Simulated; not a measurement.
# 1T-CaF2 monolayer in a perpendicular field, part 2 of 2

Wanted: the out-of-plane response of the 1T-CaF2 monolayer. A positive field points along +c.

Plane-wave DFT, PBE-D3(BJ), built-in PAW (set soft_1); PAW set soft_1.

So far. Step 2 (Relaxation): The lattice constant a goes from 3.580 to 3.592 Å.

## (3) Atoms held, field 0

A sawtooth potential applies the field, turning back in the middle of the vacuum. With the dipole correction the typed value is the field outside the slab. The induced dipole is small, so the SCF threshold is tight.

The cell differs from the one that the last finished run ended in (c 34.638 → 19.926 Å).

File input.yaml:

```yaml
crystal:
  lattice:
    - [3.5922234264, 0.0, 0.0]
    - [-1.7961117132, 3.1109567433, 0.0]
    - [0.0, 0.0, 19.9260043141]
  atoms:
    - { symbol: F, position: [0.6666666667, 0.3333333333, 0.4516710856] }
    - { symbol: Ca, position: [0.0, 0.0, 0.5] }
    - { symbol: F, position: [0.3333333333, 0.6666666667, 0.5483289144] }
kpoints:
  mp_grid: { grid: [18, 18, 1] }
  band_path:
    path: [[0, 0, 0], [0.5, 0, 0], [0.33333333, 0.33333333, 0], [0, 0, 0]]
    npoints: 16
hamiltonian:
  xc: pbe
  dispersion: d3bj
  pseudopotentials: { kind: paw, paw: { folder: soft_1 } }
scf:
  occupations: { method: fermi_dirac, width: 0.02585 }
  convergence: { dr2_threshold: 1.0e-10 }
efield:
  axis: 3
  dipole_correction: true
  ramp_position: 0.97
  ramp_width: 0.06
  amplitude: 0
output:
  dos: { projected: true, e_range: [-6, 5] }
  write_potential: true
  write_density: true
  volumetric_format: npy
  elf: true
```

Command:

```
$ dft run input.yaml --threads 2 --pin off --max-ram 3072MiB --backend cpu --events-out ev --progress --plain --runs-dir out
```

Numbers of over 12 decimals in the logs are rounded to 6 here.

The program printed:

```text
[...]
Crystal: 3 atoms, lattice volume = 222.678 Å³
Basis set: ecut = 420 eV, 4267 PW (Γ)
Bands: 16, of which v1, the nominal top of the filled ones, is band 12 counted from 1 (11 counted from 0)
Symmetry: 6 space group operations
k-points: 37 of 324 (time reversal used)
[...]
SCF iter   1: F=—  HF=-3441.401060 eV  |F-HF|=—  |Δ(HF+E_count)|=         —  Δρ=5.05e-2  dr2=5.76e0  ethr=3.10e-3  p=0.000 e·Å  D=6.60e-14 V/Å  ΔV_dip=-0.00 eV  dr2_dipole=1.15e-9  V_vac-E_F(+/−)=9.05/9.05 eV  ⟨swp⟩=11.3  Hψ=4906  notcnv=0
efield: sawtooth ramp at fractional position 0.9700 (set: `efield.ramp_position`, or a place that a band, a saddle search or an elastic batch's reference lends), width 0.0600; the density the first Hamiltonian is built on has a dipole p = 0.000 e·Å; the dipole correction subtracts the counter field D = 6.60e-14 V/Å, which shifts the + side's vacuum level by -0.00 eV against the − side's; the planar-averaged density in the ramp window peaks in size at 1.7e-7 e/Å³
[...]
SCF iter   2: F=—  HF=-3440.004063 eV  |F-HF|=—  |Δ(HF+E_count)|=    1.40e0  Δρ=3.74e-2  dr2=1.47e0  ethr=3.10e-3  p=0.000 e·Å  D=2.17e-5 V/Å  ΔV_dip=-0.00 eV  dr2_dipole=2.09e-9  V_vac-E_F(+/−)=5.69/5.69 eV  ⟨swp⟩=3.4  Hψ=1799  notcnv=0
[...]
SCF iter  10: F=-3439.632439 eV  HF=-3439.632439 eV  |F-HF|=2.50e-11  |Δ(HF+E_count)|=  3.64e-12  Δρ=1.64e-7  dr2=5.73e-11  ethr=1.00e-12  p=0.000 e·Å  D=1.03e-6 V/Å  ΔV_dip=-0.00 eV  dr2_dipole=4.29e-12  V_vac-E_F(+/−)=5.23/5.23 eV  ⟨swp⟩=4.8  Hψ=2315  notcnv=0
SCF 1 converged in 10 iterations: F = -3439.632439 eV  dr2 = 5.73e-11
[...]
NSCF: frozen V_eff on 49 k-points
efield: sawtooth ramp at fractional position 0.9700 (kept from the solve that this one continues, or follows in the run), width 0.0600; the density the first Hamiltonian is built on has a dipole p = 0.000 e·Å; the dipole correction subtracts the counter field D = 1.03e-6 V/Å, which shifts the + side's vacuum level by -0.00 eV against the − side's; the planar-averaged density in the ramp window peaks in size at 2.7e-7 e/Å³
[...]
SCF converged after 10 iterations
Free energy (F): -3439.632439 eV
[...]
Internal energy: -3439.632439 eV  (E = F + TS)
E sigma→0 (E₀):  -3439.632439 eV
Fermi energy:    -3.039234 eV
Dipole field:    D = -0.000002 V/Å  (p = -0.000002 e·Å, saw-weighted, corrected)
Work function:   Φ+ = 5.2287 eV   Φ− = 5.2287 eV
Levels:          The Fermi level and band energies are counted from a zero that moves with the ramp; work functions are not
[...]
--- Band table (eV; the first three rows and the last of 37) ---
  k-point 0: bands = [... 8 lower, -7.8144, -6.8384, -6.8265, -6.8265, 0.4779, 1.5170, 2.2368, 2.7668]
  k-point 1: bands = [... 8 lower, -7.8087, -6.8545, -6.8360, -6.8234, 0.5405, 1.5512, 2.2853, 2.7234]
  k-point 2: bands = [... 8 lower, -7.7958, -6.9264, -6.8636, -6.7851, 0.7203, 1.6516, 2.4299, 2.6362]
  k-point 36: bands = [... 8 lower, -7.7226, -6.9583, -6.9276, -6.9276, 2.3760, 2.6442, 2.6442, 4.1515]
```

Run time: 11 s. Hardware: 2 threads of Intel Xeon Platinum 8259CL at 2.50GHz (Skylake/Cascade Lake), shared host; peak memory 0.71 GiB; 21 s of CPU time.

Reading the cycles: dr2 is the Hartree energy of the density residual (eV), the measure of convergence; HF is the Harris–Foulkes estimate of the energy, which meets the free energy F at convergence.

This step gave:

```yaml
gap_on_the_k_mesh: 7.135 eV
dipole_along_the_normal: -1.98e-6 e·Å
gap_along_the_path: 7.135 eV
smallest_direct_gap_along_the_path: 7.304 eV
ionisation_energy_upper_face: 8.846 eV
electron_affinity_upper_face: 1.712 eV
gap_the_smaller_of_path_and_mesh: 7.135 eV
```

Running mean over a fixed 2.5 Å (it still follows the layers) of the planar mean; the ramp of the sawtooth is left out. Electron's electrostatic potential energy less the Fermi level against z:

```
z (Å)  electron's electrostatic potential energy less the Fermi level (eV)
 2.80                                                                 5.23
 3.25                                                                 5.23
 3.54                                                                 5.23
 3.99                                                                 5.23
 4.28                                                                 5.23
 4.72                                                                 5.23
 5.17                                                                 5.23
 5.46                                                                 5.23
 5.90                                                                 5.23
 6.35                                                                 5.22
 6.64                                                                 5.20
 7.08                                                                 5.07
 7.38                                                                 4.66
 7.82                                                                 3.26
 8.27                                                                 1.26
 8.56                                                               -0.317
 9.00                                                                -2.85
 9.45                                                                -4.93
 9.74                                                                -5.88
10.18                                                                -5.88
10.48                                                                -4.93
10.92                                                                -2.85
11.37                                                               -0.317
11.66                                                                 1.26
12.10                                                                 3.26
12.55                                                                 4.66
12.84                                                                 5.07
13.28                                                                 5.20
13.58                                                                 5.22
14.02                                                                 5.23
14.46                                                                 5.23
14.76                                                                 5.23
15.20                                                                 5.23
15.65                                                                 5.23
15.94                                                                 5.23
16.38                                                                 5.23
16.68                                                                 5.23
17.12                                                                 5.23
```

The density of states has structure finer than the step of the table below, so its rows give means over 0.25 eV, whole bins alone (the curve runs from -6 to 5 eV). Peaks (eV: height): -4.900: 14.5, -4.760: 13.1, -4.680: 20.3, -4.040: 17.8, -3.630: 25.8.

Density of states against energy, zero at the Fermi level of the run, which the smearing sets inside the gap; means over each step:

energy (eV), density of states (states/eV a cell) and a bar:
```
    -5.50        0.0 
    -5.25        0.9 ##
    -5.00        5.7 ##############
    -4.75        9.4 #######################
    -4.50        6.4 ################
    -4.25        2.4 ######
    -4.00       12.3 ##############################
    -3.75        9.1 ######################
    -3.50        1.3 ###
    -3.25        0.0 
    -3.00        0.0 
    -2.75        0.0 
    -2.50        0.0 
    -2.25        0.0 
    -2.00        0.0 
    -1.75        0.0 
    -1.50        0.0 
    -1.25        0.0 
    -1.00        0.0 
    -0.75        0.0 
    -0.50        0.0 
    -0.25        0.0 
     0.00        0.0 
     0.25        0.0 
     0.50        0.0 
     0.75        0.0 
     1.00        0.0 
     1.25        0.0 
     1.50        0.0 
     1.75        0.0 
     2.00        0.0 
     2.25        0.0 
     2.50        0.0 
     2.75        0.0 
     3.00        0.0 
     3.25        0.0 
     3.50        0.1 
     3.75        0.4 #
     4.00        0.4 #
     4.25        0.5 #
     4.50        0.7 ##
     4.75        1.4 ###
```

Projected DOS per atom over height of the atomic layer and energy from the Fermi level. Layers: F Ca F from below.

Values in states/eV, 22 rows by 3 columns, each cell a mean:
```
0.03 0.36 0.03
0.02 0.29 0.02
0.02 0.23 0.02
0.00 0.00 0.00
0.00 0.00 0.00
0.00 0.00 0.00
0.00 0.00 0.00
0.00 0.00 0.00
0.00 0.00 0.00
0.00 0.00 0.00
0.00 0.00 0.00
0.00 0.00 0.00
0.00 0.00 0.00
0.00 0.00 0.00
0.00 0.00 0.00
0.00 0.00 0.00
0.00 0.00 0.00
4.11 0.05 4.11
2.47 0.06 2.47
4.42 0.17 4.42
0.63 0.07 0.63
0.00 0.00 0.00
```
Columns: height of the atomic layer (Å) from 9 to 10.9; rows upwards: energy from the Fermi level (eV) from -5.96 to 4.93.

The electronic bands at the labelled points (eV, zero at the Fermi level of the run, which the smearing sets inside the gap):

```
  point  band 9  band 10  band 11  band 12  band 13  band 14  band 15  band 16
      Γ   -4.78    -3.80    -3.79    -3.79     3.52     4.56     5.28     5.81
halfway   -4.69    -4.05    -3.95    -3.64     4.55     5.08     5.63     6.18
      M   -4.37    -4.22    -3.86    -3.76     5.05     5.42     6.68     6.76
halfway   -4.42    -4.16    -3.85    -3.79     5.24     5.43     6.22     6.91
      K   -4.68    -3.92    -3.89    -3.89     5.42     5.68     5.68     7.19
halfway   -4.66    -4.05    -4.01    -3.62     4.79     5.17     5.84     6.06
      Γ   -4.78    -3.80    -3.79    -3.79     3.52     4.56     5.28     5.81
```

The electronic bands as a text plot (rows in eV, shown from -5.2 to 5.6 only):

```
    5.4 |++++++++++     ++++++++++++++++++++++++++++   ++++++++++
    5.0 |      +++++++++++++++++++               +++++++++++
    4.5 |++++++  +++                                  +++   +++++
    4.1 |      ++                                        +++
    3.6 |++++++                                             +++++
    3.1 |
    2.7 |
    2.2 |
    1.8 |
    1.3 |
    0.9 |
    0.4 |
    0.0 |
   -0.5 |
   -0.9 |
   -1.4 |
   -1.8 |
   -2.3 |
   -2.7 |
   -3.2 |
   -3.6 |******************************   ***********************
   -4.1 |   *************************************************
   -4.5 |    ***********************************************
   -5.0 |********************************************************
         Γ                   M           K                      Γ
```

Electrostatic potential energy in the ca plane at fractional y = 0.000, with atoms of Ca within 0.2 Å of it. With pseudopotentials it is smooth inside the atoms' cores, unlike the true potential.

Values in eV, 5 rows by 16 columns, each cell a mean:
```
  2   2   2   2   2   2   1  -6 -29 -16   0   2   2   2   2   2
  2   2   2   2   2   2   2  -1  -7  -3   1   2   2   2   2   2
  2   2   2   2   2   2   2   1  -1   0   2   2   2   2   2   2
  2   2   2   2   2   2   2  -2 -13  -6   1   2   2   2   2   2
  2   2   2   2   2   2   1  -8 -31 -19  -1   2   2   2   2   2
```
Columns run along c (16.0 Å, from fractional 0.07 to 0.88 of the cell; values clipped at the 3rd and 97th percentile), rows up along a (3.6 Å). Atoms in or near the plane, at fractional coordinates: Ca at (0.50, 0.00).

ELF in the ca plane at fractional y = 0.000, with atoms of Ca within 0.2 Å of it. It is the smooth field of the valence electrons, not physical close to the nuclei.

Values, 5 rows by 16 columns, each cell a mean:
```
0.00 0.00 0.00 0.00 0.00 0.00 0.01 0.18 0.79 0.48 0.01 0.00 0.00 0.00 0.00 0.00
0.00 0.00 0.00 0.00 0.00 0.00 0.08 0.20 0.16 0.17 0.15 0.01 0.00 0.00 0.00 0.00
0.00 0.00 0.00 0.00 0.00 0.01 0.13 0.44 0.11 0.36 0.28 0.03 0.00 0.00 0.00 0.00
0.00 0.00 0.00 0.00 0.00 0.00 0.05 0.12 0.33 0.17 0.09 0.01 0.00 0.00 0.00 0.00
0.00 0.00 0.00 0.00 0.00 0.00 0.00 0.25 0.82 0.58 0.01 0.00 0.00 0.00 0.00 0.00
```
Columns run along c (16.0 Å, from fractional 0.07 to 0.88 of the cell), rows up along a (3.6 Å). Atoms in or near the plane, at fractional coordinates: Ca at (0.50, 0.00).

Valence density in the ca plane at fractional y = 0.000, with atoms of Ca within 0.2 Å of it. It is the smooth field of the valence electrons, not physical close to the nuclei.

Ten steps, logarithmic in the rise over the least value, from '0' (0.0 e/Å³) to '9' (6.2 e/Å³), each cell a mean:
```
00000000000000000000158997410000000000000000
00000000000000000000135775210000000000000000
00000000000000000001122332210000000000000000
00000000000000000001222222221000000000000000
00000000000000000001232222321000000000000000
00000000000000000001222222221000000000000000
00000000000000000000124553210000000000000000
00000000000000000000147886310000000000000000
00000000000000000000158998510000000000000000
```
Columns run along c (16.0 Å, from fractional 0.07 to 0.88 of the cell), rows up along a (3.6 Å). Atoms in or near the plane, at fractional coordinates: Ca at (0.50, 0.00).

The gap is 7.13 eV, with the valence edge 8.85 eV and the conduction edge 1.71 eV under the upper vacuum level.

## (4) Single point, field 0.1 V/Å

Changes to input.yaml since step 3:

```diff
@@ -24,7 +24,6 @@
   dipole_correction: true
-  ramp_position: 0.97
-  ramp_width: 0.06
-  amplitude: 0
+  ramp_position: 0.9247
+  ramp_width: 0.1506
+  amplitude: 0.1
 output:
-  dos: { projected: true, e_range: [-6, 5] }
   write_potential: true
@@ -32,2 +31 @@
   volumetric_format: npy
-  elf: true
```

The program printed:

```text
[...]
Crystal: 3 atoms, lattice volume = 222.678 Å³
Basis set: ecut = 420 eV, 4267 PW (Γ)
Bands: 16, of which v1, the nominal top of the filled ones, is band 12 counted from 1 (11 counted from 0)
Symmetry: 6 space group operations
k-points: 37 of 324 (time reversal used)
[...]
--- Band table (eV; the first three rows and the last of 37) ---
  k-point 0: bands = [... 8 lower, -7.8166, -6.8369, -6.8255, -6.8255, 0.4564, 1.4874, 2.0598, 2.7666]
  k-point 1: bands = [... 8 lower, -7.8109, -6.8534, -6.8350, -6.8220, 0.5183, 1.5247, 2.1034, 2.7301]
  k-point 2: bands = [... 8 lower, -7.7979, -6.9252, -6.8625, -6.7836, 0.6962, 1.6338, 2.2311, 2.6541]
  k-point 36: bands = [... 8 lower, -7.7019, -6.9569, -6.9514, -6.9016, 2.3748, 2.6301, 2.6574, 4.1413]
[key lines of the parts left out:]
SCF converged after 11 iterations
Free energy (F): -3439.633086 eV
Fermi energy:    -3.049312 eV
Dipole field:    D = 0.010515 V/Å  (p = 0.012940 e·Å, saw-weighted, corrected)
```

The job ended after 11 s (2 threads; peak memory 0.61 GiB; 21 s of CPU time).

The dipole is 0.0129 e·Å, and the gap 7.112 eV.

## (5) Single point, field -0.1 V/Å

Changes to input.yaml since step 4:

```diff
@@ -26,3 +26,3 @@
   ramp_width: 0.1506
-  amplitude: 0.1
+  amplitude: -0.1
 output:
```

The program printed:

```text
[...]
Crystal: 3 atoms, lattice volume = 222.678 Å³
Basis set: ecut = 420 eV, 4267 PW (Γ)
Bands: 16, of which v1, the nominal top of the filled ones, is band 12 counted from 1 (11 counted from 0)
Symmetry: 6 space group operations
k-points: 37 of 324 (time reversal used)
[...]
--- Band table (eV; the first three rows and the last of 37) ---
  k-point 0: bands = [... 8 lower, -7.8166, -6.8369, -6.8255, -6.8255, 0.4564, 1.4874, 2.0598, 2.7666]
  k-point 1: bands = [... 8 lower, -7.8109, -6.8534, -6.8350, -6.8220, 0.5183, 1.5247, 2.1034, 2.7301]
  k-point 2: bands = [... 8 lower, -7.7979, -6.9252, -6.8625, -6.7836, 0.6962, 1.6338, 2.2311, 2.6541]
  k-point 36: bands = [... 8 lower, -7.7019, -6.9569, -6.9514, -6.9016, 2.3748, 2.6301, 2.6574, 4.1413]
[key lines of the parts left out:]
SCF converged after 11 iterations
Free energy (F): -3439.633086 eV
Fermi energy:    -3.049312 eV
Dipole field:    D = -0.010515 V/Å  (p = -0.012940 e·Å, saw-weighted, corrected)
```

Wall time 11 s (2 threads); peak memory 0.61 GiB; 22 s of CPU time.

The dipole is -0.0129 e·Å, and the gap 7.112 eV.

## (6) Response, atoms held

This step: plane-wave DFT, PBE-D3(BJ), built-in PAW (set soft_1); response to a field along the normal, atoms held; PAW set soft_1.

The dipoles give the slope, and the difference of two potentials shows where the field is screened.

Numbers from this step:

* equivalent conductor thickness p/(ε₀AE): 2.095 Å
* distance between the outer atoms: 1.926 Å

The dipole of the cell by applied field:

```
applied field (V/Å)  dipole of the cell (e·Å)
            -0.1000                   -0.0129
             0.0000                   -2.0e-6
             0.1000                    0.0129
```

Local field over the applied field, running mean. From the potentials at -0.1 and 0.1 V/Å; running mean over 2.5 Å. The local field over applied field by z:

z (Å), local field over applied field and a bar from the least value:
```
      4.5      1.000 ##############################
      5.0      1.000 ##############################
      5.5      0.999 ##############################
      6.0      0.995 ##############################
      6.5      0.982 #############################
      7.0      0.944 ###########################
      7.5      0.866 #######################
      8.0      0.762 ##################
      8.5      0.641 ############
      9.0      0.526 ######
      9.5      0.440 #
     10.0      0.416 
     10.5      0.449 ##
     11.0      0.542 ######
     11.5      0.659 ############
     12.0      0.779 ###################
     12.5      0.880 ########################
     13.0      0.953 ############################
     13.5      0.985 #############################
     14.0      0.996 ##############################
     14.5      0.999 ##############################
     15.0      1.000 ##############################
     15.5      1.000 ##############################
```

Electrons, planar mean, per unit field. The induced electron density by z:

z (Å), induced electron density (e/Å³ per V/Å) and a bar from the least value:
```
     4.13    0.00000 ###############
     4.58    0.00000 ###############
     4.87    0.00000 ###############
     5.31    0.00000 ###############
     5.76    0.00001 ###############
     6.20    0.00003 ###############
     6.49    0.00007 ###############
     6.94    0.00021 ################
     7.38    0.00060 ###################
     7.82    0.00146 #########################
     8.12    0.00229 ##############################
     8.56    0.00217 #############################
     9.00    0.00124 #######################
     9.30    0.00134 ########################
     9.74   -0.00009 ##############
    10.18    0.00009 ################
    10.63   -0.00134 ######
    10.92   -0.00124 #######
    11.37   -0.00217 #
    11.81   -0.00229 
    12.10   -0.00146 #####
    12.55   -0.00060 ###########
    12.99   -0.00021 ##############
    13.43   -0.00007 ###############
    13.73   -0.00003 ###############
    14.17   -0.00001 ###############
    14.61    0.00000 ###############
    15.06    0.00000 ###############
    15.35    0.00000 ###############
    15.79    0.00000 ###############
```

The smaller of the gaps on the path and on the k-mesh, counted as 0 under 0.03 eV; in a wide-gap layer a fall can come from a state in the tilted vacuum. Table of gap by applied field:

```
applied field (V/Å)  gap (eV)
            -0.1000      7.11
             0.0000      7.13
             0.1000      7.11
```

By hand: between -0.1 and 0.1 V/Å the dipole changes by 0.02588 e·Å, a slope of 0.1294 e·Å²/V. A perfect conductor of thickness t has p = ε₀AEt, so t = 180.95 × 0.1294 / 11.175 = 2.10 Å (e/ε₀ = 180.95 V·Å, A in Å²).

The induced dipole is that of a conductor 2.10 Å thick.

## (7) What came out

| Property | Result |
| --- | --- |
| gap without field | 7.13 eV |
| ionisation energy, upper face | 8.85 eV |
| electron affinity, upper face | 1.71 eV |
| equivalent conductor thickness, atoms held | 2.10 Å |

**Reading.** The induced dipole equals that of a perfect conductor 2.10 Å thick, while the outer atoms lie 1.93 Å apart; an out-of-plane ε follows only once a thickness t is chosen, by 1 − 1/ε = 2.10 Å / t. The gap goes from 7.13 eV to 7.11 eV at -0.1 V/Å. Semilocal functionals give gaps that are too small, and excitons are not included.

[Logs are printed without paths, hosts, clocks, repeated set-up lines and the standing remarks that a program may print on its own settings, such as how far it seeks lower states.]

[Hosts, paths, dates, database ids (printed as entryN), source tags and the programs' standing remarks are cut or masked in the printed files.]

[Maps of the electrostatic potential energy from the program leave out the sawtooth potential of an applied field or a dipole correction, so their vacuum need not be flat; planar profiles and work functions include it.]
